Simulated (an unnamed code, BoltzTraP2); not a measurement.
# Band extrema and thermoelectric coefficients of Cu3SeBr (invented, started as antiperovskite), part 2 of 3

How do electrons and holes move in Cu3SeBr (invented, started as antiperovskite)? Find the band edges, their curvature and the transport coefficients against doping.

unnamed code; DFT LDA, scalar-relativistic, plane waves, PAW.

So far, gap on the ground-state mesh (eV): step 3 (rough relaxation) 1.05.

**4. Relaxation**

Gaps and masses hang on the geometry, which is therefore relaxed at this level first.

Contents of input.yaml:

```yaml
crystal:
  lattice:
    - [4.5230661665, 0.0, 0.0]
    - [0.0, 4.5230661665, 0.0]
    - [0.0, 0.0, 4.5230661665]
  atoms:
    - { symbol: Br, position: [0.0, 0.0, 0.0] }
    - { symbol: Se, position: [0.5, 0.5, 0.5] }
    - { symbol: Cu, position: [0.5, 0.5, 0.0] }
    - { symbol: Cu, position: [0.5, 0.0, 0.5] }
    - { symbol: Cu, position: [0.0, 0.5, 0.5] }
kpoints:
  mp_grid: { grid: [6, 6, 6] }
hamiltonian:
  xc: lda
scf:
  occupations: { method: gaussian, width: 0.02 }
output:
  forces: true
  stress: true
  eigenvalues: true
  write_density: true
  write_potential: true
  elf: true
  volumetric_format: npy
relax:
  adjacent_minimum: "off"
  f_tol: 0.005
  max_steps: 80
  cell: { stress_tol: 0.05 }
```

Run with:

```bash
$ dft run input.yaml --threads 4 --pin off --max-ram 9216MiB --backend cpu --events-out ev --progress --plain --runs-dir out
```

Numbers of over 12 decimals in the logs are rounded to 6 here.

The program printed:

```text
[...]
Crystal: 5 atoms, lattice volume = 92.533 Å³
Basis set: ecut = 420 eV, 1839 PW (Γ)
Bands: 48, of which v1, the nominal top of the filled ones, is band 40 counted from 1 (39 counted from 0)
Symmetry: 48 space group operations
[...]
k-points: 20 of 216
[...]
SCF iter   1: F=—  HF=-27743.111441 eV  |F-HF|=—  |Δ(HF+E_count)|=         —  Δρ=1.27e-2  dr2=6.67e-2  ethr=1.77e-3  ⟨swp⟩=6.5  Hψ=3661  notcnv=0
[...]
SCF iter   9: F=-27743.092524 eV  HF=-27743.092524 eV  |F-HF|=9.93e-10  |Δ(HF+E_count)|=   2.46e-8  Δρ=3.24e-6  dr2=4.87e-9  ethr=1.25e-10  ⟨swp⟩=8.0  Hψ=5829  notcnv=0
SCF 1 converged in 9 iterations: F = -27743.092524 eV  dr2 = 4.87e-9
[...]
relax step   1: F+E_penalty+E_count = -27743.09252355 eV  Δ(F+E_penalty+E_count) = +0.000e0 eV  max|allowed force component| = 5.066e-29 eV/Å  Δτ_max = 0.0000 Å  P = -0.410 GPa  Ω = 92.533 Å³  (9 SCF iters, dr2 threshold 1.00e-7 eV, accepted)
Crystal: 5 atoms, lattice volume = 92.212 Å³
Basis set: ecut = 420 eV, 1791 PW (Γ)
[...]
SCF iter   5: F=-27743.093209 eV  HF=-27743.093209 eV  |F-HF|=2.69e-7  |Δ(HF+E_count)|=   3.89e-7  Δρ=1.41e-5  dr2=2.97e-7  ethr=5.26e-10  ⟨swp⟩=10.2  Hψ=7816  notcnv=0
SCF 2 converged in 5 iterations: F = -27743.093209 eV  dr2 = 2.97e-7
  Residual-converged pass: ⟨swp⟩=1.0  Hψ=1040  notcnv=0  max |occ|·‖R‖ = 7.0e-9 eV (tolerance 1.0e-8 eV)  dr2=2.97e-7  dr2_onsite=7.68e-8  max |Δocc| = 9.9e-313
relax step   2: F+E_penalty+E_count = -27743.09320855 eV  Δ(F+E_penalty+E_count) = -6.850e-4 eV  max|allowed force component| = 1.132e-28 eV/Å  Δτ_max = 0.0000 Å  P = -0.141 GPa  Ω = 92.212 Å³  energy of the carried Pulay correction = +1.297e-4 eV  (5 SCF iters, dr2 threshold 4.21e-7 eV, accepted)
Crystal: 5 atoms, lattice volume = 92.043 Å³
[...]
SCF iter   6: F=-27743.093351 eV  HF=-27743.093351 eV  |F-HF|=2.68e-9  |Δ(HF+E_count)|=   4.61e-8  Δρ=2.97e-6  dr2=5.09e-9  ethr=6.25e-11  ⟨swp⟩=8.8  Hψ=6142  notcnv=0
SCF 3 converged in 6 iterations: F = -27743.093351 eV  dr2 = 5.09e-9
[...]
relax step   3: F+E_penalty+E_count = -27743.09335072 eV  Δ(F+E_penalty+E_count) = -1.422e-4 eV  max|allowed force component| = 1.757e-29 eV/Å  Δτ_max = 0.0000 Å  P = +0.001 GPa  Ω = 92.043 Å³  energy of the carried Pulay correction = +1.978e-4 eV  (6 SCF iters, dr2 threshold 5.00e-8 eV, accepted)
[...]
SCF iter   1: F=—  HF=-27743.093129 eV  |F-HF|=—  |Δ(HF+E_count)|=         —  Δρ=1.13e-5  dr2=1.71e-8  ethr=1.40e-7  ⟨swp⟩=4.1  Hψ=6384  notcnv=0
eigensolver tolerance schedule: the retry pair's looser diagonalisation over-reported the residual by 6548.17 of it (diagonalisation noise at 0.42 of the residual, at the tolerance the schedule requests for it); recorded, not acted on — ethr = c·dr2/N_el stays at c = 1.0e-1
[...]
SCF iter   2: F=—  HF=-27743.093142 eV  |F-HF|=—  |Δ(HF+E_count)|=   1.22e-5  Δρ=6.95e-6  dr2=1.93e-8  ethr=2.14e-11  ⟨swp⟩=3.7  Hψ=2637  notcnv=0
[...]
SCF iter   6: F=-27743.093142 eV  HF=-27743.093142 eV  |F-HF|=2.18e-11  |Δ(HF+E_count)|=  3.64e-12  Δρ=2.26e-7  dr2=4.54e-11  ethr=1.00e-12  ⟨swp⟩=6.0  Hψ=4426  notcnv=0
SCF 4 converged in 6 iterations: F = -27743.093142 eV  dr2 = 4.54e-11
[...]
relax step   4: F+E_penalty+E_count = -27743.09314160 eV  Δ(F+E_penalty+E_count) = +2.091e-4 eV  max|allowed force component| = 1.858e-29 eV/Å  Δτ_max = 0.0000 Å  P = +0.002 GPa  Ω = 92.043 Å³  stress off target by 2.25e-3 GPa  SCF on the basis re-selected at this cell (its energy is not comparable with the rows above)  (6 SCF iters)
[...]
SCF converged after 6 iterations
Free energy (F): -27743.093142 eV
[...]
Internal energy: -27743.093142 eV  (E = F + TS)
E sigma→0 (E₀):  -27743.093142 eV
Fermi energy:    9.998135 eV
[...]
--- Stress (GPa, compression-positive) ---
        0.002252      -0.000000      -0.000000
       -0.000000       0.002252      -0.000000
       -0.000000      -0.000000       0.002252
  P = ⅓ Tr σ = 0.0023 GPa (0.023 kbar)
--- Band table (eV; the first three rows and the last of 20) ---
  k-point 0: bands = [... 36 lower, 7.8635, 7.8635, 7.8635, 8.0563, 10.8036, 11.0470, 11.0470, 17.3456, ... 4 higher]
  k-point 1: bands = [... 36 lower, 8.0236, 8.0313, 8.0313, 8.0833, 11.1422, 11.3015, 11.7765, 16.0184, ... 4 higher]
  k-point 2: bands = [... 36 lower, 8.0496, 8.3131, 8.3131, 8.3609, 11.4037, 12.1779, 13.7338, 14.5497, ... 4 higher]
  k-point 19: bands = [... 36 lower, 7.9453, 8.7731, 8.7731, 8.7731, 13.8511, 13.8511, 13.8511, 16.3432, ... 4 higher]
--- Relaxed structure (3 steps of the walk, 3 accepted, 1 SCFs on fresh bases) ---
[...]
cell:  # Å, volume = 92.0431 Å³
    - [4.515062, 0, 0.0]
    - [0, 4.515062, 0]
    - [0.0, 0, 4.515062]
  atoms:
    - { symbol: Br, position: [0, 0, 0] }
    - { symbol: Se, position: [0.5, 0.5, 0.5] }
    - { symbol: Cu, position: [0.5, 0.5, 0] }
    - { symbol: Cu, position: [0.5, 0, 0.5] }
    - { symbol: Cu, position: [0, 0.5, 0.5] }
```

Run time: 2.3 s. Hardware: 4 threads of AMD EPYC 9R45, shared host; peak memory 0.52 GiB; 7.8 s of CPU time.

The steps of the relaxation:

```csv
step,energy less that of the first step (eV),largest force component (eV/Å),pressure (GPa),volume (Å³)
1,0.0000,0.0000,-0.41,92.53
2,-0.0007,0.0000,-0.14,92.21
3,-0.0008,0.0000,0.00,92.04
4*,-0.0006,0.0000,0.00,92.04
```

Relaxation steps marked * repeat the geometry before them on a plane-wave basis chosen anew for their cell, so energy and pressure can jump there.

The run keeps the 48 symmetry operations that it works with, so distortions that break them were not tested.

```csv
"conventional cell, symmetrised",before,after,change
a (Å),4.523,4.515,-0.2 %
b (Å),4.523,4.515,-0.2 %
c (Å),4.523,4.515,-0.2 %
volume (Å³/atom),18.51,18.41,-0.5 %
```

The relaxed structure:

```xyz
5
Lattice="4.5151 0.0000 0.0000 0.0000 4.5151 0.0000 0.0000 0.0000 4.5151" Properties=species:S:1:pos:R:3 pbc="T T T"
Br    0.0000    0.0000    0.0000
Se    2.2575    2.2575    2.2575
Cu    2.2575    2.2575    0.0000
Cu    2.2575    0.0000    2.2575
Cu    0.0000    2.2575    2.2575
```

Numbers from this step:

```
free energy                         : -27743.0931 eV
pressure                            : 0.002252 GPa
energy per atom                     : -5548.6186 eV
volume per atom                     : 18.41 Å³
gap on the ground-state mesh        : 1.057 eV
direct gap on the ground-state mesh : 1.057 eV
```

Valence density in the ac plane at fractional y = 0.500, with atoms of Se and Cu within 0.2 Å of it. It is the smooth field of the valence electrons, not physical close to the nuclei.

Values in e/Å³, 14 rows by 14 columns, each cell a mean:
```
 0  0  0  0  1  3 19 29 11  2  0  0  0  0
 0  0  0  0  0  1  4  6  3  1  0  0  0  0
 0  0  0  0  0  0  1  1  1  0  0  0  0  0
 0  0  0  0  0  0  1  1  1  0  0  0  0  0
 2  1  0  0  0  1  2  2  1  1  0  0  1  2
17  7  1  0  1  2  8 11  5  1  1  1  3 11
49 18  2  1  1  4 21 32 11  2  1  1  6 29
32 12  2  1  1  3 14 21  8  2  1  1  4 19
 5  2  1  0  1  1  3  4  2  1  0  0  1  3
 1  0  0  0  0  1  1  1  1  0  0  0  0  1
 0  0  0  0  0  0  1  1  0  0  0  0  0  0
 0  0  0  0  0  1  2  2  1  0  0  0  0  0
 0  0  0  0  0  2 12 18  7  1  0  0  0  0
 0  0  0  0  1  5 32 49 17  2  0  0  0  0
```
Columns run along a (4.5 Å), rows up along c (4.5 Å). Atoms in or near the plane, at fractional coordinates: Se at (0.50, 0.50), Cu at (0.50, 0.00), Cu at (0.00, 0.50).

ELF in the ac plane at fractional y = 0.500, with atoms of Se and Cu within 0.2 Å of it. It is the smooth field of the valence electrons, not physical close to the nuclei.

Values, 14 rows by 14 columns, each cell a mean:
```
0.04 0.05 0.08 0.13 0.16 0.25 0.53 0.67 0.40 0.21 0.15 0.11 0.07 0.05
0.06 0.07 0.09 0.12 0.15 0.18 0.24 0.28 0.21 0.16 0.14 0.11 0.08 0.07
0.11 0.11 0.11 0.15 0.19 0.20 0.20 0.20 0.20 0.20 0.18 0.13 0.11 0.11
0.15 0.14 0.14 0.24 0.41 0.54 0.60 0.61 0.58 0.50 0.35 0.18 0.14 0.15
0.23 0.19 0.15 0.31 0.59 0.72 0.74 0.74 0.74 0.68 0.50 0.20 0.16 0.21
0.50 0.32 0.17 0.33 0.67 0.73 0.53 0.44 0.62 0.74 0.58 0.20 0.21 0.40
0.84 0.51 0.20 0.34 0.70 0.67 0.28 0.15 0.44 0.74 0.61 0.20 0.28 0.67
0.69 0.41 0.18 0.34 0.69 0.70 0.39 0.28 0.53 0.74 0.60 0.20 0.24 0.53
0.29 0.22 0.16 0.32 0.63 0.74 0.70 0.67 0.73 0.72 0.54 0.20 0.18 0.25
0.17 0.16 0.15 0.27 0.49 0.63 0.69 0.70 0.67 0.59 0.41 0.19 0.15 0.16
0.13 0.12 0.13 0.18 0.27 0.32 0.34 0.34 0.33 0.31 0.24 0.15 0.12 0.13
0.08 0.08 0.09 0.13 0.15 0.16 0.18 0.20 0.17 0.15 0.14 0.11 0.09 0.08
0.05 0.06 0.08 0.12 0.16 0.22 0.41 0.51 0.32 0.19 0.14 0.11 0.07 0.05
0.04 0.05 0.08 0.13 0.17 0.29 0.69 0.84 0.50 0.23 0.15 0.11 0.06 0.04
```
Columns run along a (4.5 Å), rows up along c (4.5 Å). Atoms in or near the plane, at fractional coordinates: Se at (0.50, 0.50), Cu at (0.50, 0.00), Cu at (0.00, 0.50).

Electrostatic potential energy in the ac plane at fractional y = 0.500, with atoms of Se and Cu within 0.2 Å of it. With pseudopotentials it is smooth inside the atoms' cores, unlike the true potential.

Values in eV, 14 rows by 14 columns, each cell a mean:
```
 14  14  13  11   2 -24 -41 -43 -37 -13   7  12  14  14
 14  14  13  12   7  -8 -26 -30 -20  -1   9  13  13  14
 12  12  13  12  10   6  -1  -4   1   8  11  12  13  12
  6   8  10  11  10   6   0  -1   2   8  10  11   9   7
-17  -9   4   9   6  -5 -11 -11  -9   0   8   8  -1 -13
-41 -32 -10   5  -2 -11  -5  -3  -8  -9   2   1 -20 -37
-43 -41 -20   2  -6  -9   1   3  -3 -11  -1  -4 -30 -43
-43 -38 -16   3  -4 -11  -2   1  -5 -11   0  -1 -26 -41
-29 -19  -1   7   3  -9 -11  -9 -11  -5   6   6  -8 -24
 -1   4   9  10   9   3  -4  -6  -2   6  10  10   7   2
 11  11  12  12  10   7   3   2   5   9  11  12  12  11
 13  13  13  12   9  -1 -16 -20 -10   4  10  13  13  13
 14  14  13  11   4 -19 -38 -41 -32  -9   8  12  14  14
 14  14  13  11  -1 -29 -43 -43 -41 -17   6  12  14  14
```
Columns run along a (4.5 Å; values clipped at the 3rd and 97th percentile), rows up along c (4.5 Å). Atoms in or near the plane, at fractional coordinates: Se at (0.50, 0.50), Cu at (0.50, 0.00), Cu at (0.00, 0.50).

**5. Tighter thresholds**

The runs that follow take small differences, which need a base closer to rest than an ordinary relaxation gives.

Contents of input.yaml:

```yaml
crystal:
  lattice:
    - [4.515062427, 0.0, 0.0]
    - [0.0, 4.515062427, 0.0]
    - [0.0, 0.0, 4.515062427]
  atoms:
    - { symbol: Br, position: [0.0, 0.0, 0.0] }
    - { symbol: Se, position: [0.5, 0.5, 0.5] }
    - { symbol: Cu, position: [0.5, 0.5, 0.0] }
    - { symbol: Cu, position: [0.5, 0.0, 0.5] }
    - { symbol: Cu, position: [0.0, 0.5, 0.5] }
kpoints:
  mp_grid: { grid: [6, 6, 6] }
hamiltonian:
  xc: lda
scf:
  occupations: { method: fixed }
output:
  forces: true
  stress: true
  eigenvalues: true
relax:
  adjacent_minimum: "off"
  f_tol: 0.001
  max_steps: 60
  cell: { stress_tol: 0.01 }
```

The program printed:

```text
[...]
Crystal: 5 atoms, lattice volume = 92.043 Å³
Basis set: ecut = 420 eV, 1791 PW (Γ)
Bands: 48, of which v1, the nominal top of the filled ones, is band 40 counted from 1 (39 counted from 0)
Symmetry: 48 space group operations
[...]
k-points: 20 of 216
[...]
--- Relaxed structure (1 steps of the walk, 1 accepted, 1 SCFs on fresh bases) ---
[...]
cell:  # Å, volume = 92.0431 Å³
    - [4.515062427, 0.0, 0.0]
    - [0.0, 4.515062427, 0.0]
    - [0.0, 0.0, 4.515062427]
  atoms:
    - { symbol: Br, position: [0.0, 0.0, 0.0] }
    - { symbol: Se, position: [0.5, 0.5, 0.5] }
    - { symbol: Cu, position: [0.5, 0.5, 0.0] }
    - { symbol: Cu, position: [0.5, 0.0, 0.5] }
    - { symbol: Cu, position: [0.0, 0.5, 0.5] }
[key lines of the parts left out:]
SCF converged after 7 iterations
Free energy (F): -27743.093142 eV
Fermi energy:    9.469454 eV
P = ⅓ Tr σ = 0.0022 GPa (0.022 kbar)
```

It took 1.3 s on 4 threads; peak memory 0.5 GiB.

Little changed from the start: no atom moved by 0.005 Å and no cell edge by 0.1 %.

Numbers from this step:

* pressure: 0.002249 GPa

**6. Band mesh and path**

Transport needs the bands over the whole zone. They are solved at fixed density on 12×12×12 points, with empty bands.

input.yaml, the sections that differ from step 5:

```yaml
kpoints:
  mp_grid: { grid: [6, 6, 6] }
  band_path:
    path:
      - [[0.0, 0.0, 0.0], [0.0, 0.5, 0.0], [0.5, 0.5, 0.0], [0.0, 0.0, 0.0], [0.5, 0.5, 0.5], [0.0, 0.5, 0.0]]
      - [[0.5, 0.5, 0.5], [0.5, 0.5, 0.0]]
    npoints: 8
scf:
  occupations: { method: gaussian, width: 0.01 }
  n_extra_bands: 11
output:
  eigenvalues: true
  boltztrap: { nscf_kmesh: [12, 12, 12] }
checkpoint:
  read: start.run
  write: ck
  compress: false
  write_wavefunctions: false
  write_every: 100000
# crystal, hamiltonian: as in step 5
# relax: removed
```

The program printed:

```text
[...]
Crystal: 5 atoms, lattice volume = 92.043 Å³
Basis set: ecut = 420 eV, 1791 PW (Γ)
Bands: 51, of which v1, the nominal top of the filled ones, is band 40 counted from 1 (39 counted from 0)
Symmetry: 48 space group operations
[...]
k-points: 20 of 216
[...]
Stability of the state it starts from, as read at its close in the unpolarized treatment: not read negative (Ritz values of 1 − χ₀K, real part plus size of imaginary part, from 0.84 to 1.1, by its mixing steps under the symmetry group of the SCF that read it)
[...]
SCF iter   3: F=-27743.093142 eV  HF=-27743.093142 eV  |F-HF|=1.75e-10  |Δ(HF+E_count)|=  2.98e-10  Δρ=3.28e-7  dr2=3.93e-11  ethr=1.00e-12  ⟨swp⟩=1.0  Hψ=2637  notcnv=0
SCF 1 converged in 3 iterations: F = -27743.093142 eV  dr2 = 3.93e-11
[...]
NSCF: frozen V_eff on 50 k-points
[...]
SCF converged after 3 iterations
Free energy (F): -27743.093142 eV
[...]
Internal energy: -27743.093142 eV  (E = F + TS)
E sigma→0 (E₀):  -27743.093142 eV
Fermi energy:    9.998037 eV
[...]
--- Band table (eV; the first three rows and the last of 20) ---
  k-point 0: bands = [... 36 lower, 7.8635, 7.8635, 7.8635, 8.0563, 10.8036, 11.0470, 11.0470, 17.3456, ... 7 higher]
  k-point 1: bands = [... 36 lower, 8.0236, 8.0313, 8.0313, 8.0833, 11.1422, 11.3015, 11.7765, 16.0184, ... 7 higher]
  k-point 2: bands = [... 36 lower, 8.0496, 8.3131, 8.3131, 8.3609, 11.4037, 12.1779, 13.7338, 14.5497, ... 7 higher]
  k-point 19: bands = [... 36 lower, 7.9453, 8.7731, 8.7731, 8.7731, 13.8511, 13.8511, 13.8511, 16.3432, ... 7 higher]
```

Run time: 2.1 s. Hardware: 4 threads; peak memory 0.52 GiB; 7.7 s of CPU time.

Electronic bands along the path, in eV, zero at the Fermi level of the run; v1 is the highest filled band, c1 the lowest empty one:

```csv
point,v4,v3,v2,v1,c1,c2,c3,c4
Γ,-2.13,-2.13,-2.13,-1.94,0.81,1.05,1.05,7.35
halfway,-2.01,-1.80,-1.80,-1.74,1.26,1.73,2.69,5.22
X,-1.84,-1.60,-1.60,-1.57,1.61,2.69,3.92,4.93
halfway,-1.55,-1.45,-1.28,-0.85,1.26,2.42,3.68,4.64
M,-1.28,-1.27,-0.53,-0.53,0.53,0.83,3.92,3.92
halfway,-1.82,-1.58,-1.47,-1.13,1.42,2.71,3.05,4.31
Γ,-2.13,-2.13,-2.13,-1.94,0.81,1.05,1.05,7.35
halfway,-2.00,-1.18,-1.18,-0.91,3.09,3.09,3.19,3.49
R,-2.05,-1.23,-1.23,-1.23,3.85,3.85,3.85,6.34
halfway,-1.87,-1.34,-0.81,-0.79,2.56,2.69,3.13,3.70
X,-1.84,-1.60,-1.60,-1.57,1.61,2.69,3.92,4.93
jump to R,-2.05,-1.23,-1.23,-1.23,3.85,3.85,3.85,6.34
halfway,-1.96,-1.30,-0.91,-0.91,2.43,2.80,3.79,3.79
M,-1.28,-1.27,-0.53,-0.53,0.53,0.83,3.92,3.92
```

The path shows a direct gap of 1.06 eV (valence top at M, conduction bottom at M).

**7. Effective masses**

The curvature is taken from levels at small steps around each extremum, in 13 directions and at two step lengths.

input.yaml, the sections that differ from step 6:

```yaml
kpoints:
  mp_grid: { grid: [6, 6, 6] }
output:
  eigenvalues: true
  eigenstates:
    kpoints:
      - [0.0, -0.5, -0.5]
      - [0.005748756, -0.5, -0.5]
      - [0.0, -0.494251244, -0.5]
      - [0.0, -0.5, -0.494251244]
      - [0.004064984, -0.495935016, -0.5]
      - [0.004064984, -0.504064984, -0.5]
      - [0.004064984, -0.5, -0.495935016]
      - [0.004064984, -0.5, -0.504064984]
      [... 151 more points cut here ...]
# crystal, hamiltonian, scf, checkpoint: as in step 6
```

The program printed:

```text
[...]
Crystal: 5 atoms, lattice volume = 92.043 Å³
Basis set: ecut = 420 eV, 1791 PW (Γ)
Bands: 51, of which v1, the nominal top of the filled ones, is band 40 counted from 1 (39 counted from 0)
Symmetry: 48 space group operations
[...]
k-points: 20 of 216
[...]
SCF iter   3: F=-27743.093142 eV  HF=-27743.093142 eV  |F-HF|=1.75e-10  |Δ(HF+E_count)|=  2.98e-10  Δρ=3.28e-7  dr2=3.93e-11  ethr=1.00e-12  ⟨swp⟩=1.0  Hψ=2637  notcnv=0
SCF 1 converged in 3 iterations: F = -27743.093142 eV  dr2 = 3.93e-11
[...]
SCF converged after 3 iterations
Free energy (F): -27743.093142 eV
[...]
Internal energy: -27743.093142 eV  (E = F + TS)
E sigma→0 (E₀):  -27743.093142 eV
Fermi energy:    9.998037 eV
[...]
--- Band table (eV; the first three rows and the last of 20) ---
  k-point 0: bands = [... 36 lower, 7.8635, 7.8635, 7.8635, 8.0563, 10.8036, 11.0470, 11.0470, 17.3456, ... 7 higher]
  k-point 1: bands = [... 36 lower, 8.0236, 8.0313, 8.0313, 8.0833, 11.1422, 11.3015, 11.7765, 16.0184, ... 7 higher]
  k-point 2: bands = [... 36 lower, 8.0496, 8.3131, 8.3131, 8.3609, 11.4037, 12.1779, 13.7338, 14.5497, ... 7 higher]
  k-point 19: bands = [... 36 lower, 7.9453, 8.7731, 8.7731, 8.7731, 13.8511, 13.8511, 13.8511, 16.3432, ... 7 higher]
```

The job ended after 2.8 s (4 threads; peak memory 0.66 GiB).

Numbers from this step:

```yaml
gap: 1.057 eV
least_direct_gap_at_the_extrema: 1.057 eV
```

Principal masses from central differences at 0.008 and 0.03 1/Å; none where several bands meet, where no mass tensor could be fitted or where the gap at the point is too small for a parabola. Band extrema:

```csv
band,point,k1,k2,k3,valleys in the zone,degeneracy,E - E_VBM (eV),direct gap there (eV),m1 (m_e),m2 (m_e),m3 (m_e),DOS mass of one valley (m_e),conductivity mass (m_e),non-parabolicity (1/eV)
conduction,M,0,-0.5,-0.5,3,1,1.057,1.057,0.151,0.491,0.491,0.331,0.281,-
conduction,Γ,0,0,0,1,1,1.334,2.747,0.285,0.285,0.285,0.285,0.285,-
valence,M,0,-0.5,-0.5,3,2,0,1.057,-,-,-,-,-,-
```

Cartesian directions of the cell. Directional masses, by row:

```csv
band,point,branch from the edge,offset from the edge (eV),m along 100 (m_e),m along 010 (m_e),m along 001 (m_e),m along 110 (m_e),m along 101 (m_e),m along 011 (m_e),m along 111 (m_e)
conduction,M,1,0,0.151,0.491,0.491,0.231,0.231,0.491,0.281
conduction,Γ,1,0,0.286,0.286,0.286,0.285,0.285,0.285,0.285
valence,M,1,0,0.911,1.25,1.25,1.06,1.06,1.56,1.26
valence,M,2,0,0.911,0.237,0.237,0.377,0.377,0.229,0.305
```

The band alignment (eV, zero at the valence-band maximum):

```csv
,energy (eV)
conduction M,1.06
conduction Γ,1.33
valence M,0.00
valence M,0.00
```

The refined gap is 1.057 eV, within a few meV of the value on the ground-state mesh.

(Continued in part 3 of 3.)

[Launcher and loader lines and one remark on files are left out of these logs.]

[Logs are printed without paths, hosts, clocks, repeated set-up lines and the standing remarks that a program may print on its own settings, such as how far it seeks lower states.]

[Hosts, paths, dates, database ids (printed as entryN), source tags and the programs' standing remarks are cut or masked in the printed files.]
